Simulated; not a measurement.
# Simulated STM of Pd(110)-(1x3) missing row, part 2 of 3

Aim: Tersoff-Hamann images and vacuum spectra of Pd(110)-(1x3) missing row.

Plane-wave DFT, PBEsol, built-in PAW (the session's first sound run).

So far, work function, upper face (eV): step 2 (relaxing the slab) 4.97.

## (3) Band densities for the images

This step: plane-wave DFT, PBEsol, built-in PAW; Tersoff-Hamann images.

In the Tersoff-Hamann model the current follows the density of the states between the Fermi level and the bias, at the tip's place. That density is a faint tail, so the mesh is dense, empty bands are added and converged tightly, and narrow windows give the spectrum.

input.yaml reads:

```yaml
crystal:
  lattice:
    - [11.67, 0.0, 0.0]
    - [0.0, 2.7506453788, 0.0]
    - [0.0, 0.0, 22.5012907576]
  atoms:
    - { symbol: Pd, position: [1.7e-09, 0.0, 0.377756107] }
    - { symbol: Pd, position: [0.3333333317, 0.0, 0.377756107] }
    - { symbol: Pd, position: [0.6666666667, 0.0, 0.377756107] }
    - { symbol: Pd, position: [0.1666666667, 0.5, 0.4388780535] }
    - { symbol: Pd, position: [0.5000000017, 0.5, 0.4388780535] }
    - { symbol: Pd, position: [0.8333333317, 0.5, 0.4388780535] }
    - { symbol: Pd, position: [0.0001292764, 0.0, 0.4972706933] }
    - { symbol: Pd, position: [0.3332040569, 0.0, 0.4972706933] }
    - { symbol: Pd, position: [0.6666666667, 0.0, 0.5011896944] }
    - { symbol: Pd, position: [0.1666666667, 0.5, 0.5622894356] }
    - { symbol: Pd, position: [0.504248834, 0.5, 0.5604573899] }
    - { symbol: Pd, position: [0.8290844993, 0.5, 0.5604573899] }
    - { symbol: Pd, position: [-0.0039132544, 0.0, 0.614373539] }
    - { symbol: Pd, position: [0.3372465878, 0.0, 0.614373539] }
kpoints:
  mp_grid: { grid: [6, 22, 1] }
hamiltonian:
  xc: pbesol
scf:
  occupations: { method: fermi_dirac, width: 0.05 }
  convergence: { dr2_threshold: 1.0e-09 }
  n_extra_bands: 28
efield:
  axis: 3
  dipole_correction: true
  ramp_position: 0.97
  ramp_width: 0.06
output:
  band_densities:
    - { e_range: [-0.2, 0] }
    - { e_range: [-0.7, 0] }
    - { e_range: [-1.5, 0] }
    - { e_range: [0, 0.2] }
    - { e_range: [0, 0.7] }
    - { e_range: [0, 1.5] }
    - { e_range: [-2.0, -1.8] }
    - { e_range: [-1.8, -1.6] }
    - { e_range: [-1.6, -1.4] }
    - { e_range: [-1.4, -1.2] }
    - { e_range: [-1.2, -1.0] }
    - { e_range: [-1.0, -0.8] }
    - { e_range: [-0.8, -0.6] }
    - { e_range: [-0.6, -0.4] }
    - { e_range: [-0.4, -0.2] }
    - { e_range: [0.2, 0.4] }
    - { e_range: [0.4, 0.6] }
    - { e_range: [0.6, 0.8] }
    - { e_range: [0.8, 1.0] }
    - { e_range: [1.0, 1.2] }
    - { e_range: [1.2, 1.4] }
    - { e_range: [1.4, 1.6] }
    - { e_range: [1.6, 1.8] }
    - { e_range: [1.8, 2.0] }
  band_residual_tolerance: 0.0001
  dos: { projected: true, e_range: [-5, 4] }
  write_potential: true
  write_density: true
  volumetric_format: npy
```

The run is started by

```console
$ dft run input.yaml --threads 4 --pin off --max-ram 12288MiB --backend cpu --events-out ev --progress --plain --runs-dir out
```

Numbers of over 12 decimals in the logs are rounded to 6 here.

The log of the run:

```text
[...]
Crystal: 14 atoms, lattice volume = 722.292 Å³
Basis set: ecut = 420 eV, 14181 PW (Γ)
Bands: 154, of which v1, the nominal top of the filled ones, is band 126 counted from 1 (125 counted from 0)
Symmetry: 4 space group operations
[...]
k-points: 48 of 132
[...]
SCF iter   1: F=—  HF=-96685.180040 eV  |F-HF|=—  |Δ(HF+E_count)|=         —  Δρ=1.02e-2  dr2=2.11e0  ethr=1.77e-3  p=-0.036 e·Å  D=-9.14e-3 V/Å  ΔV_dip=0.21 eV  dr2_dipole=1.81e-1  V_vac-E_F(+/−)=4.77/4.56 eV  ⟨swp⟩=8.0  Hψ=32987  notcnv=0  defer=337
[...]
SCF iter  16: F=-96685.036344 eV  HF=-96685.036344 eV  |F-HF|=5.82e-11  |Δ(HF+E_count)|=   3.74e-9  Δρ=1.98e-7  dr2=6.28e-10  ethr=1.00e-12  p=-0.018 e·Å  D=-4.53e-3 V/Å  ΔV_dip=0.10 eV  dr2_dipole=1.01e-11  V_vac-E_F(+/−)=4.99/4.88 eV  ⟨swp⟩=22.4  Hψ=38490  notcnv=0
SCF 1 converged in 16 iterations: F = -96685.036344 eV  dr2 = 6.28e-10
[...]
SCF converged after 16 iterations
Free energy (F): -96685.036344 eV
[...]
Internal energy: -96684.757978 eV  (E = F + TS)
E sigma→0 (E₀):  -96684.897161 eV
Entropy (-TS):   -0.278366 eV (-19.883 meV/atom)
Fermi energy:    2.081321 eV
Dipole field:    D = -0.004530 V/Å  (p = -0.018081 e·Å, saw-weighted, corrected)
Work function:   Φ+ = 4.9867 eV   Φ− = 4.8848 eV
[...]
--- Band table (eV; the first three rows and the last of 48) ---
  k-point 0: bands = [... 122 lower, 1.7890, 1.8125, 1.8696, 1.9559, 1.9633, 2.0763, 2.0996, 2.1181, ... 24 higher]
  k-point 1: bands = [... 122 lower, 1.7592, 1.8354, 1.8440, 1.9194, 1.9488, 2.0552, 2.0769, 2.1128, ... 24 higher]
  k-point 2: bands = [... 122 lower, 1.7185, 1.8015, 1.8455, 1.9453, 2.0094, 2.0307, 2.0462, 2.1176, ... 24 higher]
  k-point 47: bands = [... 122 lower, 2.2160, 2.2168, 2.2395, 2.2470, 4.2998, 4.5562, 4.5610, 4.7202, ... 24 higher]
--- Band densities, each state counted as filled ---
  window                                       electrons  max residual (eV)  cut levels
  e_range: [-0.2, 0]                            7.075758             3.1e-6           0
  e_range: [-0.7, 0]                           25.484848             3.1e-6           0
  e_range: [-1.5, 0]                           49.106061             3.1e-6           0
  e_range: [0, 0.2]                             6.166667             8.8e-6           0
  e_range: [0, 0.7]                             8.272727             4.1e-5           0
  e_range: [0, 1.5]                            11.333333             4.6e-5           0
  e_range: [-2, -1.8]                           5.575758             2.2e-6           0
  e_range: [-1.8, -1.6]                         5.000000             2.3e-6           0
  e_range: [-1.6, -1.4]                         5.727273             2.2e-6           0
  e_range: [-1.4, -1.2]                         6.060606             2.3e-6           0
  e_range: [-1.2, -1]                           5.803030             2.3e-6           0
  e_range: [-1, -0.8]                           6.121212             2.3e-6           0
  e_range: [-0.8, -0.6]                         6.272727             2.3e-6           0
  e_range: [-0.6, -0.4]                         7.893939             2.3e-6           0
  e_range: [-0.4, -0.2]                         7.060606             2.3e-6           0
  e_range: [0.2, 0.4]                           0.893939             8.3e-6           0
  e_range: [0.4, 0.6]                           0.727273             2.5e-5           0
  e_range: [0.6, 0.8]                           0.833333             4.1e-5           0
  e_range: [0.8, 1]                             0.909091             4.4e-5           0
  e_range: [1, 1.2]                             0.742424             4.6e-5           0
  e_range: [1.2, 1.4]                           0.712121             2.1e-5           0
  e_range: [1.4, 1.6]                           0.984848             2.2e-5           0
  e_range: [1.6, 1.8]                           0.803030             2.6e-5           0
  e_range: [1.8, 2]                             0.727273             3.7e-5           0
```

Elapsed: 5.6 min, on 4 threads of Arm Neoverse V1, shared host; peak memory 6 GiB.

Reading the cycles: dr2 is the Hartree energy of the density residual (eV), the measure of convergence; HF is the Harris–Foulkes estimate of the energy, which meets the free energy F at convergence.

This step gave:

* energy at zero smearing: -96684.8972 eV
* work function, upper face: 4.987 eV
* work function, lower face: 4.885 eV
* dipole along the normal: -0.01808 e·Å
* decay constant at -0.2 V: 1.304 Å⁻¹
* decay constant at -0.7 V: 1.280 Å⁻¹
* decay constant at -1.5 V: 1.313 Å⁻¹
* decay constant at +0.2 V: 1.327 Å⁻¹
* decay constant at +0.7 V: 1.090 Å⁻¹
* decay constant at +1.5 V: 1.076 Å⁻¹
* step between the vacuum levels: 0.1019 eV

Tip height over the top atom over a1 and a2. Constant current at the density 1.854e-05 e/Å^3, sample bias +0.2 V.

Ten even steps from '0' (1.68 Å) to '9' (3.35 Å):
```
999888899999865310002357899
999888899999865310002357899
999877899999864310002357899
999877899998764310002357899
998877889998764210002357889
998877889998764210002356889
988777888988764210012356788
888777788888754210012356788
888777788887754210012356788
888777788887754210012356788
888777788887754210012356788
888777788888754210012356788
988777888988764210012356788
998877889998764210002356889
998877889998764210002357889
999877899998764310002357899
999877899999864310002357899
999888899999865310002357899
999888899999865310002357899
999888899999865310002357899
```
Columns: a1 from 0 to 0.975; rows upwards: a2 from 0 to 0.95.

Tip height over the top atom over a1 and a2. Constant current at the density 9.206e-08 e/Å^3, sample bias +0.2 V.

Ten even steps from '0' (3.96 Å) to '9' (5.22 Å):
```
999999999999875420013567899
999999999999875420013567899
999999999999875420013567899
999999999999875420013467899
999999999999875420013467899
999999999998875420012467899
999999999998875320012467899
999999999998875320012467899
999999999998865320012467899
999989999998865320012467899
999999999998865320012467899
999999999998875320012467899
999999999998875320012467899
999999999998875420012467899
999999999999875420013467899
999999999999875420013467899
999999999999875420013567899
999999999999875420013567899
999999999999875420013567899
999999999999875420013567899
```
Columns: a1 from 0 to 0.975; rows upwards: a2 from 0 to 0.95.

Tip height over the top atom over a1 and a2. Constant current at the density 5.417e-06 e/Å^3, sample bias +1.5 V.

Ten even steps from '0' (4.24 Å) to '9' (5.18 Å):
```
999999999999865310002467899
999999999999865310002467899
999999999999865310002467899
999999999999865310002467899
999999999999865310002467899
999999999999865310002467899
999999999999865310002467899
999999999999865310002467899
999999999999865310002467899
999999999999865310002467899
999999999999865310002467899
999999999999865310002467899
999999999999865310002467899
999999999999865310002467899
999999999999865310002467899
999999999999865310002467899
999999999999865310002467899
999999999999865310002467899
999999999999865310002467899
999999999999865310002467899
```
Columns: a1 from 0 to 0.975; rows upwards: a2 from 0 to 0.95.

Tip height over the top atom over a1 and a2. Constant current at the density 1.333e-07 e/Å^3, sample bias -0.2 V.

Values in Å, 12 rows by 16 columns, each cell a mean:
```
5.22 5.14 5.02 5.04 5.15 5.22 5.18 5.02 4.75 4.37 4.09 4.16 4.49 4.86 5.09 5.21
5.21 5.13 5.02 5.03 5.15 5.22 5.18 5.02 4.74 4.37 4.09 4.16 4.49 4.86 5.09 5.21
5.21 5.13 5.02 5.03 5.14 5.21 5.18 5.01 4.74 4.37 4.09 4.16 4.48 4.85 5.08 5.20
5.20 5.12 5.01 5.02 5.14 5.20 5.17 5.00 4.73 4.36 4.09 4.16 4.48 4.84 5.07 5.19
5.20 5.11 5.00 5.01 5.13 5.20 5.16 5.00 4.73 4.36 4.09 4.15 4.47 4.84 5.07 5.19
5.19 5.11 5.00 5.01 5.13 5.20 5.16 4.99 4.72 4.36 4.09 4.15 4.47 4.84 5.06 5.18
5.19 5.11 5.00 5.01 5.13 5.20 5.16 5.00 4.72 4.36 4.09 4.15 4.47 4.84 5.07 5.19
5.20 5.12 5.01 5.02 5.13 5.20 5.16 5.00 4.73 4.36 4.09 4.16 4.48 4.84 5.07 5.19
5.21 5.12 5.01 5.02 5.14 5.21 5.17 5.01 4.74 4.37 4.09 4.16 4.48 4.85 5.08 5.20
5.21 5.13 5.02 5.03 5.15 5.22 5.18 5.01 4.74 4.37 4.09 4.16 4.49 4.86 5.08 5.20
5.22 5.14 5.02 5.03 5.15 5.22 5.18 5.02 4.75 4.37 4.09 4.16 4.49 4.86 5.09 5.21
5.22 5.14 5.03 5.04 5.16 5.22 5.19 5.02 4.75 4.37 4.09 4.16 4.49 4.86 5.09 5.21
```
Columns: a1 from 0 to 0.975; rows upwards: a2 from 0 to 0.95.

Density over a1 and a2. Constant height 5 Å over the top atom, sample bias -1.5 V.

Ten even steps from '_' (0.16 × 1e-6 e/Å³) to '@' (1.45 × 1e-6 e/Å³):
```
@@@@%%########%%@@@@@@##**==::..__________..--==**%%@@
@@@@%%########%%@@@@@@##**==::..__________..--==**%%@@
@@@@%%########%%@@@@@@##**==::..__________..--==**%%@@
@@@@%%########%%@@@@@@##**==::..__________..--==**%%@@
@@@@%%########%%@@@@@@##**==::..__________..--==**%%@@
@@@@%%########%%@@@@@@##++==::..__________..--==**%%@@
@@@@%%########%%@@@@@@##++==::..__________..--==**%%@@
@@@@%%########%%@@@@@@##++==::..__________..--==**%%@@
@@@@%%########%%@@@@@@##++==::..__________..--==**%%@@
@@@@%%##**####%%@@@@@@##++==::..__________..--==**%%@@
@@@@%%########%%@@@@@@##++==::..__________..--==**%%@@
@@@@%%########%%@@@@@@##++==::..__________..--==**%%@@
@@@@%%########%%@@@@@@##++==::..__________..--==**%%@@
@@@@%%########%%@@@@@@##++==::..__________..--==**%%@@
@@@@%%########%%@@@@@@##**==::..__________..--==**%%@@
@@@@%%########%%@@@@@@##**==::..__________..--==**%%@@
@@@@%%########%%@@@@@@##**==::..__________..--==**%%@@
@@@@%%########%%@@@@@@##**==::..__________..--==**%%@@
@@@@%%########%%@@@@@@##**==::..__________..--==**%%@@
@@@@%%########%%@@@@@@##**==::..__________..--++**%%@@
```
Columns: a1 from 0 to 0.975; rows upwards: a2 from 0 to 0.95.

The local density of states 4 A over the top atom by energy, zero at the Fermi level; values in e/(Å³ eV):

| energy (eV) | mean over the cell | over Pd (atom 13) |
| --- | --- | --- |
| -1.90 | 1.7e-6 | 2.4e-6 |
| -1.70 | 2.9e-6 | 5.1e-6 |
| -1.50 | 5.0e-6 | 8.9e-6 |
| -1.30 | 4.6e-6 | 8.3e-6 |
| -1.10 | 5.0e-6 | 7.5e-6 |
| -0.90 | 7.4e-6 | 1.3e-5 |
| -0.70 | 1.5e-5 | 2.6e-5 |
| -0.50 | 1.1e-5 | 1.8e-5 |
| -0.30 | 7.4e-6 | 1.4e-5 |
| -0.10 | 9.1e-6 | 2.0e-5 |
| 0.10 | 6.5e-6 | 1.4e-5 |
| 0.30 | 4.6e-6 | 7.8e-6 |
| 0.50 | 5.9e-5 | 1.0e-4 |
| 0.70 | 3.2e-5 | 5.4e-5 |
| 0.90 | 4.9e-5 | 8.1e-5 |
| 1.10 | 3.6e-5 | 5.9e-5 |
| 1.30 | 3.3e-5 | 5.3e-5 |
| 1.50 | 4.8e-5 | 7.4e-5 |
| 1.70 | 1.9e-5 | 2.7e-5 |
| 1.90 | 2.9e-5 | 4.3e-5 |

States from -1.5 to 0 eV. Planar mean of the window's density against height over the top atom:

| height over the top atom (Å) | planar mean of the window's density (e/Å³) |
| --- | --- |
| 1.50 | 0.00906 |
| 1.75 | 0.00467 |
| 2.00 | 0.00238 |
| 2.25 | 0.00122 |
| 2.50 | 6.3e-4 |
| 2.75 | 3.3e-4 |
| 3.00 | 1.7e-4 |
| 3.25 | 8.8e-5 |
| 3.50 | 4.6e-5 |
| 3.75 | 2.4e-5 |
| 4.00 | 1.2e-5 |
| 4.25 | 6.4e-6 |
| 4.50 | 3.3e-6 |
| 4.75 | 1.7e-6 |
| 5.00 | 8.9e-7 |
| 5.25 | 4.6e-7 |
| 5.50 | 2.4e-7 |
| 5.75 | 1.3e-7 |
| 6.00 | 6.5e-8 |
| 6.25 | 3.4e-8 |
| 6.50 | 1.8e-8 |
| 6.75 | 9.3e-9 |
| 7.00 | 4.8e-9 |

Projected DOS per atom over height of the atomic layer and energy from the Fermi level. Layers: Pd3 Pd3 Pd3 Pd3 Pd2 from below.

Ten even steps from '_' (0.01 states/eV) to '@' (2.97 states/eV), each cell a mean:
```
__________
__________
__________
__________
__________
__________
__________
__________
__________
++****++++
@@%%**%%%%
%%**==%%##
@@++++**##
@@==++==%%
##==++**##
%%%%##%%%%
++**++++++
**%%++**##
::++======
::****++==
..++@@==::
..==**--..
```
Columns: height of the atomic layer (Å) from 8.5 to 13.8 (not evenly spaced); rows upwards: energy from the Fermi level (eV) from -4.97 to 3.92.

Band density in the ca plane at fractional y = 0.000, with atoms of Pd within 0.2 Å of it.

Ten steps, logarithmic in the rise over the least value, from '0' (0.00 Å⁻³) to '9' (0.37 Å⁻³), each cell a mean:
```
00000000000135788851478986316888753100000000
00000000000012466420135763102466431000000000
00000000000001222100001211000122110000000000
00000000000000000001100000111000000000000000
00000000000000110001000000111100000000000000
00000000000012333100012331101100000000000000
00000000000134677631146775310000000000000000
00000000000246899962268998520000000000000000
00000000000236788852258987420000000000000000
00000000000123455420025653210000000000000000
00000000000011221000001211001100000000000000
00000000000000000001100000111100000000000000
00000000000000110001000000110011100000000000
00000000000011343200013431000244211000000000
00000000000123577531256874113677542100000000
00000000000136899862489998426999853100000000
00000000000136789741378997315888752100000000
00000000000123466410136753101455321000000000
00000000000001222100001210000011100000000000
00000000000000000000000000011000000000000000
00000000000000111000000000010000000000000000
00000000000012233200013431000133210000000000
00000000000124578530247875203576532100000000
00000000000146899851489998426998853100000000
```
Columns run along c (16.0 Å, from fractional 0.13 to 0.84 of the cell), rows up along a (11.7 Å). Atoms in or near the plane, at fractional coordinates: Pd at (0.38, 0.00), Pd at (0.38, 0.33), Pd at (0.38, 0.67), Pd at (0.50, 0.00), Pd at (0.50, 0.33), Pd at (0.50, 0.67), Pd at (0.61, 0.00), Pd at (0.61, 0.34).

Band density in the ca plane at fractional y = 0.000, with atoms of Pd within 0.2 Å of it.

Ten steps, logarithmic in the rise over the least value, from '0' (0.0 Å⁻³) to '9' (1.5 Å⁻³), each cell a mean:
```
00000000000125789841257875215898742100000000
00000000000023566520125653103566531000000000
00000000000001222100011111000122210000000000
00000000000000000011110000111111100000000000
00000000000001111001100000111110000000000000
00000000000012343210012321101100000000000000
00000000000135688641135764210000000000000000
00000000000246999962268887420000000000000000
00000000000136899852157886410000000000000000
00000000000124566520024653110000000000000000
00000000000011222100001111011100000000000000
00000000000000000011100000111110000000000000
00000000000000110001100000111011110000000000
00000000000012343210012321001244321000000000
00000000000124677631146763114777642000000000
00000000000135899851368886216899742100000000
00000000000125799841257875215898742100000000
00000000000023566520025642102555431000000000
00000000000001222100001111000112110000000000
00000000000000000011110000111000000000000000
00000000000000110001100000111001100000000000
00000000000012333210012321000233211000000000
00000000000124677631136764114677632000000000
00000000000135899851268886215898742100000000
```
Columns run along c (16.0 Å, from fractional 0.13 to 0.84 of the cell), rows up along a (11.7 Å). Atoms in or near the plane, at fractional coordinates: Pd at (0.38, 0.00), Pd at (0.38, 0.33), Pd at (0.38, 0.67), Pd at (0.50, 0.00), Pd at (0.50, 0.33), Pd at (0.50, 0.67), Pd at (0.61, 0.00), Pd at (0.61, 0.34).

Band density in the ca plane at fractional y = 0.000, with atoms of Pd within 0.2 Å of it.

Ten steps, logarithmic in the rise over the least value, from '0' (0.0 Å⁻³) to '9' (2.6 Å⁻³), each cell a mean:
```
00000000000135899852258875226899742100000000
00000000000023566521135653113566531000000000
00000000000011222111111211111122210000000000
00000000000000111011110001111111100000000000
00000000000001111111111111112110000000000000
00000000000012344210112332111110000000000000
00000000000124688641136764211100000000000000
00000000000136899962258887421000000000000000
00000000000135899852147886421000000000000000
00000000000123566521124653211100000000000000
00000000000011222111111221111110000000000000
00000000000000111011110001121111000000000000
00000000000001111111111001111111110000000000
00000000000012344310113331101344321000000000
00000000000124688641146764124788642000000000
00000000000135899852268986236999752100000000
00000000000135899852258875225898742100000000
00000000000023566521135653102565431000000000
00000000000011222111112221111122210000000000
00000000000000111011110001111111000000000000
00000000000001111111111011111111100000000000
00000000000012344210113332101233211000000000
00000000000124688641147764114677632000000000
00000000000135899852258986226899752100000000
```
Columns run along c (16.0 Å, from fractional 0.13 to 0.84 of the cell), rows up along a (11.7 Å). Atoms in or near the plane, at fractional coordinates: Pd at (0.38, 0.00), Pd at (0.38, 0.33), Pd at (0.38, 0.67), Pd at (0.50, 0.00), Pd at (0.50, 0.33), Pd at (0.50, 0.67), Pd at (0.61, 0.00), Pd at (0.61, 0.34).

By hand: a state at energy E under a flat barrier decays with κ = 0.512 √(barrier in eV) Å⁻¹. For the window at +0.2 V the mean barrier is 4.99 − (+0.10) = 4.89 eV, so κ = 1.13 Å⁻¹ for states at the zone centre; the fit gives 1.33 Å⁻¹. It is larger, as for states with momentum along the surface, which decay faster.

Over the biases and setpoints the corrugation runs from 0.87 to 1.7 Å.

[end of part 2 of 3]

[Logs are printed without paths, hosts, clocks, repeated set-up lines and the standing remarks that a program may print on its own settings, such as how far it seeks lower states.]

[Hosts, paths, dates, database ids (printed as entryN), source tags and the programs' standing remarks are cut or masked in the printed files.]
